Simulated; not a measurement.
# PtSe2/PtSe2 (1T bilayer): band gap by G0W0 on PBE

Aim: the quasiparticle gap of PtSe2/PtSe2 (1T bilayer), starting from PBE.

Method: PBE, then G0W0 on it, plane waves, PAW.

## (1) Starting point

The cell holds 6 atoms: 2 Pt and 4 Se. Cell: a = 3.710 Å, b = 3.710 Å, c = 39.600 Å, α = 90.0°, β = 90.0°, γ = 120.0°. Regions: layer 1 (PtSe2), 3 atoms (1 Pt and 2 Se); layer 2 (PtSe2), 3 atoms (1 Pt and 2 Se). Vacuum lies along c.

The structure was relaxed with PBE-D3(BJ). The runs that relaxed it are not among those shown. Spin-orbit coupling is left out unless a step names it. The default PAW set here is soft_2. Its files were made with PBE. The Coulomb interaction is cut off across the vacuum.

## (2) The PBE band structure

Levels along a band path and on the mesh show where this functional puts the band edges.

This step: DFT, PBE, plane waves, PAW.

input.yaml reads:

```yaml
crystal:
  lattice:
    - [3.7095733006, 0.0, 0.0]
    - [-1.8547866503, 3.2125847155, 0.0]
    - [0.0, 0.0, 39.6]
  atoms:
    - { symbol: Pt, position: [0.0, 0.0, 0.429850082] }
    - { symbol: Se, position: [0.3333333333, 0.6666666667, 0.4631258126] }
    - { symbol: Se, position: [0.6666666667, 0.3333333333, 0.3963541962] }
    - { symbol: Pt, position: [0.3333333333, 0.6666666667, 0.570149918] }
    - { symbol: Se, position: [0.6666666667, 0.3333333333, 0.6036458038] }
    - { symbol: Se, position: [0.0, 0.0, 0.5368741874] }
  periodic: [true, true, false]
kpoints:
  mp_grid: { grid: [6, 6, 1] }
  band_path:
    path:
      - [0, 0, 0]
      - [0.5, 0, 0]
      - [0.3333333333333, 0.3333333333333, 0]
      - [0, 0, 0]
    npoints: 10
hamiltonian:
  xc: pbe
scf:
  occupations: { method: fermi_dirac, width: 0.02 }
  n_extra_bands: 6
output:
  eigenvalues: true
  write_density: true
  write_potential: true
  elf: true
  volumetric_format: npy
```

Launch:

```console
dft run input.yaml --threads 8 --pin off --max-ram 17510MiB --backend cpu --events-out ev --progress --plain --runs-dir out
```

Numbers of over 12 decimals in the logs are rounded to 6 here.

What it wrote:

```text
scf.n_extra_bands = 6 over 50 filled bands (N_el = 100.0): the run solves 56 bands
Engine: dft, aarch64-unknown-linux-gnu
Pseudopotentials: kind: paw
Pseudopotential: Pt, paw, valence charge 18, recommended cutoff 420 eV (normal), Pt.paw
Pseudopotential: Se, paw, valence charge 16, recommended cutoff 420 eV (normal), Se.paw
Functional definition: PBE
  parameter kappa = 0.804
  parameter beta = 0.066725
  exchange = pbe_x(kappa = kappa, mu = beta*pi^2/3)
  correlation = pbe_c(beta = beta)
Crystal: 6 atoms, lattice volume = 471.926 Å³
Basis set: ecut = 420 eV, 9289 PW (Γ)
Bands: 56, of which v1, the nominal top of the filled ones, is band 50 counted from 1 (49 counted from 0)
Symmetry: 12 space group operations
Space group: P-3m1 (ITA 164), of the structure as read, at distance tolerance 7.8e-5 Å
k-points: 7 of 36
Non-local potential: Pt, projectors of the file, l = 0: 3, l = 1: 2, l = 2: 2, l = 3: 1
Non-local potential: Se, projectors of the file, l = 0: 2, l = 1: 2, l = 2: 3, l = 3: 1
PAW form: soft (Blöchl's): semilocal exchange-correlation on the pseudo side does not see the compensation charge
PAW one-centre angular grid: Pt, 590 points (default); XC on 64 Gauss nodes
PAW one-centre angular grid: Se, 590 points (default); XC on 64 Gauss nodes
Initial density: superposition of atomic densities (neutral atoms: chi_scale 0, normalization atom), corrected by the library's trained network
Initial wavefunctions: pseudopotential atomic-orbital guess
Functional: x = pbe(κ = 0.804, μ = 0.219515), c = pbe(β = 0.066725)
SCF iter   1: F=—  HF=-46924.651921 eV  |F-HF|=—  |Δ(HF+E_count)|=         —  Δρ=1.71e-3  dr2=3.52e-2  ethr=1.77e-3  ⟨swp⟩=13.1  Hψ=2152  notcnv=0
preconditioner: auto → Resta (q_TF=auto, 2.107 Å⁻¹)  ε∞=3.0  [insulator: Δε(μ)=0.966 eV  Ē_g=7.990 eV  σ=0.020 eV  W_gap=1.00  n_scr=80 (ndim 8)  ℏωp=11.3 eV  f_vac=0.710  D(μ)=0.00/eV (n_scr^D=0)  ε∞_Penn≈3.0  vacuum switching on, ρ_ref=4.6e-3 e/Å³]
SCF iter   2: F=—  HF=-46924.642371 eV  |F-HF|=—  |Δ(HF+E_count)|=   9.55e-3  Δρ=1.41e-3  dr2=5.37e-2  ethr=3.52e-5  ⟨swp⟩=4.1  Hψ=1052  notcnv=0  defer=12
SCF iter   3: F=—  HF=-46924.638412 eV  |F-HF|=—  |Δ(HF+E_count)|=   3.96e-3  Δρ=5.33e-4  dr2=3.81e-3  ethr=3.52e-5  ⟨swp⟩=3.1  Hψ=532  notcnv=0  defer=12
SCF iter   4: F=—  HF=-46924.638607 eV  |F-HF|=—  |Δ(HF+E_count)|=   1.95e-4  Δρ=3.83e-4  dr2=9.72e-4  ethr=3.81e-6  ⟨swp⟩=3.0  Hψ=651  notcnv=0  defer=12
SCF iter   5: F=—  HF=-46924.638617 eV  |F-HF|=—  |Δ(HF+E_count)|=   9.52e-6  Δρ=7.25e-5  dr2=2.58e-5  ethr=9.72e-7  ⟨swp⟩=3.0  Hψ=595  notcnv=0  defer=12
SCF iter   6: F=—  HF=-46924.638736 eV  |F-HF|=—  |Δ(HF+E_count)|=   1.19e-4  Δρ=2.79e-5  dr2=5.05e-6  ethr=2.58e-8  ⟨swp⟩=3.7  Hψ=913  notcnv=0  defer=12
SCF iter   7: F=—  HF=-46924.638744 eV  |F-HF|=—  |Δ(HF+E_count)|=   7.55e-6  Δρ=7.96e-6  dr2=4.42e-7  ethr=5.05e-9  ⟨swp⟩=2.9  Hψ=624  notcnv=0  defer=12
SCF iter   8: F=-46924.638745 eV  HF=-46924.638745 eV  |F-HF|=1.29e-7  |Δ(HF+E_count)|=   8.14e-7  Δρ=2.79e-6  dr2=3.42e-8  ethr=1.00e-10  ⟨swp⟩=14.3  Hψ=1538  notcnv=0
SCF 1 converged in 8 iterations: F = -46924.638745 eV  dr2 = 3.42e-8
  greatest PAW one-centre occupation: 1.000 electrons in one spin orbital (limit 2), on the Pt atom at site 3 (counted from 0), in its partial waves of l = 0
NSCF: frozen V_eff on 31 k-points
WARN: The output density's exchange-correlation potential varies sharply where the density is thin. Do not read a vacuum level from v_tot or v_xc, or from such a field of the output density. On a cell that repeats whose density bears no net charge and no dipole along the vacuum's axis use v_es (v_loc + v_h of the components); under efield.dipole_correction with no amplitude use v_es + v_field, which holds any externa [...]
SCF converged after 8 iterations
Free energy (F): -46924.638745 eV
Harris-Foulkes:  -46924.638745 eV  (|F-HF|=1.29e-7)
Internal energy: -46924.638745 eV  (E = F + TS)
E sigma→0 (E₀):  -46924.638745 eV
Fermi energy:    -4.746281 eV
--- Per-component energies (eV) ---
  E_band       = -3696.376784
  E_kinetic    = 1747.537286
  E_local      = -503256.219017  (includes V_loc(G=0)·N_el)
  E_nonlocal   = -1981.784931
  E_hartree    = 250249.048293
  E_xc         = -940.142641
  E_vxc        = -998.055788  (∫ρ·V_xc dr)
  E_paw        = -26555.395308  (= ΣΔE_a)
  E_vpaw       = 294.068598  (= ΣTr[D̂ρ^β])
  E_aug_tail   = -0.001962  (compensation charges beyond the density's cutoff)
  E_ewald      = 233812.319536
  E_smearing   = -0.000000  (= −TS)
  E_closure    = 0.000000  (closes the sum)
  Σ components = -46924.638745   (vs F -46924.638745, Δ=0.00e0)
--- Band table (eV; the first three rows and the last of 7) ---
  k-point 0: bands = [... 46 lower, -5.7700, -5.6292, -5.6292, -5.5022, -2.7943, -2.7943, -2.6659, -2.6659, ... 2 higher]
  k-point 1: bands = [... 46 lower, -5.8695, -5.8481, -5.6824, -5.2336, -4.0925, -3.7960, -3.1546, -2.9414, ... 2 higher]
  k-point 2: bands = [... 46 lower, -6.6058, -6.4919, -6.4482, -6.0836, -4.1517, -3.4432, -3.2568, -2.9452, ... 2 higher]
  k-point 6: bands = [... 46 lower, -6.7213, -6.6177, -6.6167, -6.6167, -4.2793, -3.9179, -3.9179, -3.5480, ... 2 higher]
```

The job ended after 3.8 s (8 threads of Arm Neoverse V2, shared host; peak memory 1.4 GiB; 29 s of CPU time).

Reading the cycles: dr2 is the Hartree energy of the density residual (eV), the measure of convergence; HF is the Harris–Foulkes estimate of the energy, which meets the free energy F at convergence.

Numbers from this step:

| Item | Value |
| --- | --- |
| filled bands | 50 |
| gap | 0.6602 eV |
| valence top at | k = (0.067, 0.067, 0.000) |
| conduction bottom at | k = (0.250, 0.000, 0.000) |
| least direct gap | 1.104 eV |
| cell height | 39.6 Å |
| thickness between outer atoms | 8.209 Å |
| ionisation potential (top face) | 5.137 eV |
| electron affinity (top face) | 4.477 eV |

Over mesh and path the gap is 0.660 eV, from k = (0.067, 0.067, 0.000) to k = (0.250, 0.000, 0.000). The least direct gap found is 1.104 eV, at k = (0.200, 0.000, 0.000). On the 6×6×1 mesh alone the same run gives 0.954 eV, so that mesh misses an edge of PBE: 0.954 − 0.660 = +0.294 eV. The program's warnings for this run: xc potential rough in thin density.

Electronic bands along the path, in eV, zero at the top of the highest nominally filled band:

| point | band 47 | band 48 | band 49 | band 50 | band 51 | band 52 | band 53 | band 54 |
| --- | --- | --- | --- | --- | --- | --- | --- | --- |
| Γ | -0.63 | -0.49 | -0.49 | -0.36 | 2.34 | 2.34 | 2.47 | 2.47 |
| halfway | -0.99 | -0.97 | -0.82 | -0.59 | 0.66 | 1.37 | 1.87 | 2.13 |
| M | -2.45 | -2.27 | -2.23 | -1.77 | 1.60 | 1.96 | 2.16 | 2.33 |
| halfway | -1.92 | -1.63 | -1.57 | -1.45 | 1.12 | 1.33 | 1.77 | 1.90 |
| K | -1.58 | -1.48 | -1.48 | -1.48 | 0.86 | 1.22 | 1.22 | 1.59 |
| halfway | -1.41 | -1.10 | -0.71 | -0.49 | 0.97 | 1.14 | 1.37 | 1.79 |
| Γ | -0.63 | -0.49 | -0.49 | -0.36 | 2.34 | 2.34 | 2.47 | 2.47 |

ELF in the ca plane at fractional y = 0.000, with atoms of Pt and Se within 0.2 Å of it. It is the smooth field of the valence electrons, not physical close to the nuclei.

Ten even steps from '0' (0.00) to '9' (0.88), each cell a mean:
```
00000000000000000001235777632101799536741000
00000000000000000011233565332100489888731111
00000000000000001234443333344420157777432344
00000000000000012466665323466651013443333467
00000000000000024677765212567763000122333578
00000000000000013577765322567762001223333477
00000000000000001355654323456531035665322356
00000000000000000122333454333210378888632222
00000000000000000001234676432101699767741000
00000000000000000001246777642002898425741000
```
Columns run along c (16.0 Å, from fractional 0.21 to 0.62 of the cell), rows up along a (3.7 Å). Atoms in or near the plane, at fractional coordinates: Pt at (0.43, 0.00), Se at (0.54, 0.00).

Valence density in the ca plane at fractional y = 0.000, with atoms of Pt and Se within 0.2 Å of it. It is the smooth field of the valence electrons, not physical close to the nuclei.

Ten steps, logarithmic in the rise over the least value, from '0' (0 e/Å³) to '9' (31 e/Å³), each cell a mean:
```
00000000000000000000024676420000024886210000
00000000000000000000013455310000012443210000
00000000000000000000111222111000001121111111
00000000000000000001111111111100000011111111
00000000000000000001111101111100000001122222
00000000000000000001111111111100000001122221
00000000000000000000111111111000000111111111
00000000000000000000012343210000012232111000
00000000000000000000014666410000013674210000
00000000000000000000025777520000025997210000
```
Columns run along c (16.0 Å, from fractional 0.21 to 0.62 of the cell), rows up along a (3.7 Å). Atoms in or near the plane, at fractional coordinates: Pt at (0.43, 0.00), Se at (0.54, 0.00).

## (3) G0W0 on the 6×6×1 mesh

G0W0 replaces the xc potential by a self-energy built once from the orbitals of the start. Levels are corrected in the window of bands that the input names, at points of the mesh.

This step: G0W0 on PBE, plane waves, PAW.

input.yaml, the sections that differ from step 2:

```yaml
kpoints:
  mp_grid: { grid: [6, 6, 1] }
scf:
  occupations: { method: fixed }
  convergence: { dr2_threshold: 1.0e-10 }
gw:
  n_empty_bands: 696
  ecut_chi: 75.0
  qp_bands: [v2, c2]
  qp_kpoints: band_edges
  screening: { model: contour_deformation }
# crystal, hamiltonian: as in step 2
# output: removed
```

What it wrote:

```text
[...]
Crystal: 6 atoms, lattice volume = 471.926 Å³
Basis set: ecut = 420 eV, 9289 PW (Γ)
Bands: 60, of which v1, the nominal top of the filled ones, is band 50 counted from 1 (49 counted from 0)
Symmetry: 12 space group operations
[...]
k-points: 7 of 36
[...]
SCF iter   1: F=—  HF=-46924.653521 eV  |F-HF|=—  |Δ(HF+E_count)|=         —  Δρ=1.71e-3  dr2=3.39e-2  ethr=1.77e-3  ⟨swp⟩=6.7  Hψ=1629  notcnv=0  defer=49
[...]
SCF iter  10: F=-46924.638745 eV  HF=-46924.638745 eV  |F-HF|=1.82e-10  |Δ(HF+E_count)|=   3.22e-9  Δρ=9.24e-8  dr2=4.77e-11  ethr=1.00e-12  ⟨swp⟩=22.1  Hψ=3038  notcnv=0
SCF 1 converged in 10 iterations: F = -46924.638745 eV  dr2 = 4.77e-11
[...]
NSCF: frozen V_eff on 7 k-points
G₀W₀ screening: q 1/7
[... further progress lines ...]
SCF converged after 10 iterations
Free energy (F): -46924.638745 eV
[...]
Internal energy: -46924.638745 eV  (E = F + TS)
E sigma→0 (E₀):  -46924.638745 eV
Fermi energy:    -5.233655 eV
[...]
--- Band table (eV; the first three rows and the last of 7) ---
  k-point 0: bands = [... 46 lower, -5.7701, -5.6292, -5.6292, -5.5022, -2.7944, -2.7944, -2.6659, -2.6659, ... 6 higher]
  k-point 1: bands = [... 46 lower, -5.8695, -5.8481, -5.6825, -5.2337, -4.0926, -3.7960, -3.1546, -2.9415, ... 6 higher]
  k-point 2: bands = [... 46 lower, -6.6058, -6.4919, -6.4482, -6.0836, -4.1518, -3.4433, -3.2568, -2.9452, ... 6 higher]
  k-point 6: bands = [... 46 lower, -6.7213, -6.6177, -6.6167, -6.6167, -4.2793, -3.9179, -3.9179, -3.5481, ... 6 higher]
  ° read free of the cell's end (the report's vacuum.weakly_bound_levels)
--- G₀W₀: contour deformation, 7 samples at zero and on the imaginary axis and 1 off it, 36 q-points, 696 empty bands' worth ---
  eigenvalues of the whole cell's RPA ε∞ on this k-mesh (on a slab, of 1 + 4πα/V) = 1.2476, 6.2740, 6.2740; static W/v taken at q = 0 is 0.332335
  bands read: the sum over 746 bands ends inside a degenerate multiplet in 2 slots, whose members it reads at an even weight; the widest, k=0: bands 746 to 747 (counted from 1) at 1/2 each
  gw.qp_kpoints: band_edges: 6 of 7 stored k-points solved, in 1 pass; an edge of the gap read off the rows below is read off those points alone
    valence top: of the k-points left out ik 3 came nearest to being solved in a further pass, in band 50 (counted from 1, as in the quasiparticle table): it holds the edge there only if its correction is more favourable than any solved in that band by at least 1.673 eV; those differ by 0.075 eV
    conduction bottom: of the k-points left out ik 3 came nearest to being solved in a further pass, in band 51 (counted from 1, as in the quasiparticle table): it holds the edge there only if its correction is more favourable than any solved in that band by at least 0.746 eV; those differ by 0.086 eV
    ik  band        ε_KS         Σx   Σc(E_QP)       V_xc       Z   E_QP_lin       E_QP  E_QP is
     0    49     -5.6292   -17.6924     1.3134   -16.1385  0.7160    -5.8719    -5.8697  root
     0    50     -5.5022   -16.6412     1.1069   -15.2922  0.7146    -5.7465    -5.7443  root
     0    51     -2.7944   -17.0176    -2.9856   -20.4514  0.6849    -2.3327    -2.3461  root
     0    52     -2.7944   -17.0176    -2.9856   -20.4514  0.6849    -2.3327    -2.3461  root
     1    49     -5.6825   -19.4748     1.7191   -17.5166  0.7159    -5.9237    -5.9215  root
     1    50     -5.2337   -19.1720     1.4220   -17.5558  0.7179    -5.4291    -5.4279  root
     1    51     -4.0926   -16.1843    -2.5253   -19.0888  0.7248    -3.7078    -3.7133  root
     1    52     -3.7960   -16.2310    -2.6606   -19.2883  0.7169    -3.3918    -3.3993  root
     2    49     -6.4482   -21.1907     2.4049   -18.5237  0.7009    -6.7127    -6.7103  root
     2    50     -6.0836   -20.1409     2.1908   -17.6811  0.7026    -6.3558    -6.3526  root
     2    51     -4.1518   -16.9318    -2.6079   -19.9538  0.7201    -3.7311    -3.7378  root
     2    52     -3.4433   -16.2203    -2.9871   -19.6241  0.6957    -3.0195    -3.0266  root
     4    49     -5.8471   -18.7421     1.8221   -16.6360  0.7079    -6.1347    -6.1310  root
     4    50     -5.6253   -20.5062     1.9307   -18.3510  0.7137    -5.8517    -5.8498  root
     4    51     -4.1627   -15.3671    -2.6715   -18.4008  0.7225    -3.7955    -3.8005  root
     4    52     -3.9965   -16.6053    -2.7862   -19.8311  0.7182    -3.5488    -3.5570  root
     5    49     -6.3694   -22.6380     2.7741   -19.6046  0.6974    -6.6322    -6.6288  root
     5    50     -6.2625   -22.0364     2.6193   -19.1535  0.7019    -6.5295    -6.5261  root
     5    51     -4.1904   -15.7498    -2.6620   -18.7799  0.7211    -3.8172    -3.8224  root
     5    52     -3.6841   -16.2220    -3.0464   -19.7039  0.7073    -3.2363    -3.2485  root
     6    49     -6.6167   -24.8686     3.3633   -21.2628  0.6925    -6.8621    -6.8592  root
     6    50     -6.6167   -24.8686     3.3633   -21.2628  0.6925    -6.8621    -6.8592  root
     6    51     -4.2793   -15.3493    -2.8136   -18.5247  0.7215    -3.9125    -3.9174  root
     6    52     -3.9179   -15.9310    -2.9813   -19.3376  0.7123    -3.4843    -3.4926  root
```

It took 5.7 min on 8 threads; peak memory 11 GiB; 44 min of CPU time.

This step gave:

```
bands summed                                    : 746
plane waves in the screening matrix             : 745
q-points in the mesh                            : 36
G0W0 gap over the corrected points              : 1.510 eV
k of the valence top                            : 0, 0.1667, 0
k of the conduction bottom                      : 0.3333, 0.3333, 0
starting gap on the mesh                        : 0.9544 eV
Z at the valence top                            : 0.7179
Z at the conduction bottom                      : 0.7215
least direct G0W0 gap over the corrected points : 1.715 eV
```

Over 6 of 7 irreducible mesh points the G0W0 gap is 1.510 eV, from k = (0.000, 0.167, 0.000) to k = (0.333, 0.333, 0.000). The PBE gap of this run on the mesh is 0.954 eV. The two states that bound the G0W0 gap lie that far apart at the start, so the correction of the gap is 1.510 − 0.954 = +0.556 eV.

Labels follow the order of the start: v1 is the top filled band, c1 the lowest empty one; levels that stay degenerate share a row, the window can cut a multiplet, doubted levels are not marked in this list, bands outside the window were not corrected, and the list may be a part of the corrected levels. Levels before and after the correction, in eV, zero at the valence-band top of each column:

|  | conduction bottom | valence top |
| --- | --- | --- |
| Kohn-Sham | 0.95 | 0.00 |
| G0W0 | 1.51 | 0.00 |

|  | level | occupation | energy (eV) |
| --- | --- | --- | --- |
| Kohn-Sham | (0 0.167 0) v2 | 2 | -0.449 |
| Kohn-Sham | (0 0.167 0) v1 | 2 | 0.000 |
| Kohn-Sham | (0 0.167 0) c1 | 0 | 1.141 |
| Kohn-Sham | (0 0.167 0) c2 | 0 | 1.438 |
| Kohn-Sham | (0.333 0.333 0) v2-v1 | 2 | -1.383 |
| Kohn-Sham | (0.333 0.333 0) c1 | 0 | 0.954 |
| Kohn-Sham | (0.333 0.333 0) c2 | 0 | 1.316 |
| G0W0 | (0 0.167 0) v2 | 2 | -0.494 |
| G0W0 | (0 0.167 0) v1 | 2 | 0.000 |
| G0W0 | (0 0.167 0) c1 | 0 | 1.715 |
| G0W0 | (0 0.167 0) c2 | 0 | 2.029 |
| G0W0 | (0.333 0.333 0) v2-v1 | 2 | -1.431 |
| G0W0 | (0.333 0.333 0) c1 | 0 | 1.510 |
| G0W0 | (0.333 0.333 0) c2 | 0 | 1.935 |

The parts of the quasiparticle energy for the two states that bound the G0W0 gap, in eV on the run's own scale (QP = start + Σx + Σc − Vxc, with Σc at the quasiparticle energy):

| edge | k | band | start | Σx | Σc | Vxc | Z | QP |
| --- | --- | --- | --- | --- | --- | --- | --- | --- |
| valence top | (0.000, 0.167, 0.000) | 50 | −5.234 | −19.172 | 1.422 | −17.556 | 0.718 | −5.428 |
| conduction bottom | (0.333, 0.333, 0.000) | 51 | −4.279 | −15.349 | −2.814 | −18.525 | 0.722 | −3.917 |

(Part 1 of 2 ends here.)

[Paths, hosts, dates, memory and timing lines, banners, echoed tables and standing remarks are left out of the program output.]

[Logs are printed without paths, hosts, clocks, repeated set-up lines and the standing remarks that a program may print on its own settings, such as how far it seeks lower states.]

[Runs of the session that timed out or met a known fault of the program may be left out.]

[Cells called generated may have been cut or substituted from an entry of the Crystallography Open Database or the Materials Project.]

[Hosts, paths, dates, database ids (printed as entryN), source tags and the programs' standing remarks are cut or masked in the printed files.]
